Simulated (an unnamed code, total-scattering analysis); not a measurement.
## amorphous 40Ta2O5-60SiO2 (mol %): neutron weights and totals by hand

A simulated model of amorphous 40Ta2O5-60SiO2 (mol %) at 300 K, fixed volume (mean pressure 0.2 GPa), from ab initio molecular dynamics with the unnamed code (PBE, plane waves, PAW set soft_1, Langevin thermostat, no spin, fixed volume). The average runs over 1.70 ps of 69 atoms, so shells between rare elements are rough. Mean temperature 336 K, largest m.s.d. 0.05 Å², energy drift -6 meV an atom (last third less first, no steady trend), Langevin friction 2 ps⁻¹; the first quarter of the run is discarded. Preparation: atoms packed at random with minimum distances, then 1.4 ps at 3000 K, 1.8 ps at 1860 K and 1.8 ps at 990 K with a cheaper basis and a friction of 10 ps⁻¹ (mean temperature of the first stage 2971 K), too short to forget the start in full. So short a stretch relaxes bonds and nearest shells but still remembers its start. It is rigid on the time of the run. A cell quenched within picoseconds keeps more over- and under-coordinated atoms than a real glass or film, so this is a model of such a quench. Spin–orbit coupling is left out. Atom fractions Si 0.1304, Ta 0.1739, O 0.6957; masses Si 28.085, Ta 180.948, O 15.999 u; density 5.1990 g/cm³; coherent lengths Si 4.15071, Ta 6.91, O 5.8037 fm. Faber–Ziman partials at a few Q:

| Q (Å⁻¹) | S O–O | S Ta–Ta | S Ta–O | S Si–O | S Si–Ta | S Si–Si |
| --- | --- | --- | --- | --- | --- | --- |
| 1.70 | -0.021 | 2.434 | 1.722 | 2.121 | 0.506 | 0.339 |
| 4.40 | 0.725 | 0.652 | 1.593 | 1.616 | 1.750 | 1.299 |
| 5.00 | 1.453 | 0.668 | 0.735 | 1.662 | 0.302 | 1.588 |

The pair function g(TaO), r in Å, every 0.06 Å up to its first minimum: 1.71 0.16, 1.77 1.74, 1.83 5.78, 1.89 8.03, 1.95 8.67, 2.01 5.91, 2.07 3.07, 2.13 1.95, 2.19 1.24, 2.25 0.57, 2.31 0.36, 2.37 0.23, 2.43 0.15, 2.49 0.12, 2.55 0.12, 2.61 0.09, 2.67 0.04, 2.73 0.02.

**Tasks.** (a) The number density. (b) The neutron weights. (c) The neutron S(Q) at the listed Q. (d) The number of O around Ta.

(a) The mean mass is 0.1304×28.085 + 0.1739×180.948 + 0.6957×15.999 = 46.260 u, so ρ₀ = 5.1990/(46.260 × 1.66054) = 0.06768 Å⁻³.

(b) ⟨b⟩ = 0.1304×4.15071 + 0.1739×6.91 + 0.6957×5.8037 = 5.781 fm. The weight of a pair is ci cj bi bj (2 − δij)/⟨b⟩²: O–O 0.488, Ta–Ta 0.043, Ta–O 0.290, Si–O 0.131, Si–Ta 0.039, Si–Si 0.009; they sum to 1.000.

(c) S = 1 + Σ w (Sij − 1). At 1.70 Å⁻¹: 1 − 0.498 + 0.062 + 0.210 + 0.147 − 0.019 − 0.006 = 0.896; Ta–O pushes up most; O–O pulls down most. At 4.40 Å⁻¹: 1 − 0.134 − 0.015 + 0.172 + 0.081 + 0.029 + 0.003 = 1.136; Ta–O pushes up most; O–O pulls down most. At 5.00 Å⁻¹: 1 + 0.221 − 0.014 − 0.077 + 0.087 − 0.027 + 0.005 = 1.195; O–O pushes up most; Ta–O pulls down most.

(d) n = 4πρ₀ c(O) Σ r² g Δr. The sum Σ r² g over the listed points is 148.3 Å², so n = 4π × 0.06768 × 0.6957 × 148.3 × 0.06 = 5.27; counting pairs in the frames up to 2.74 Å gives 5.26. By balance, each O has n c(Ta)/c(O) = 1.32 Ta.

Wall times in the study that this comes from, which may hold more runs than are used here (unnamed code, PBE, Ta4Si3O16, 69 atoms, k-mesh 1×1×1), all on 1 × NVIDIA GB200 (shared by up to 3 runs) with 16 threads of Arm Neoverse V2, shared host:

| run | cutoff | runs | wall time |
| --- | --- | --- | --- |
| dynamics of 674 steps | 300 eV | 1 | 3.6 min |
| dynamics of 900 steps | 300 eV | 2 | 3.5 to 3.8 min each |
| dynamics of 1500 steps | 420 eV | 1 | 6.6 min |
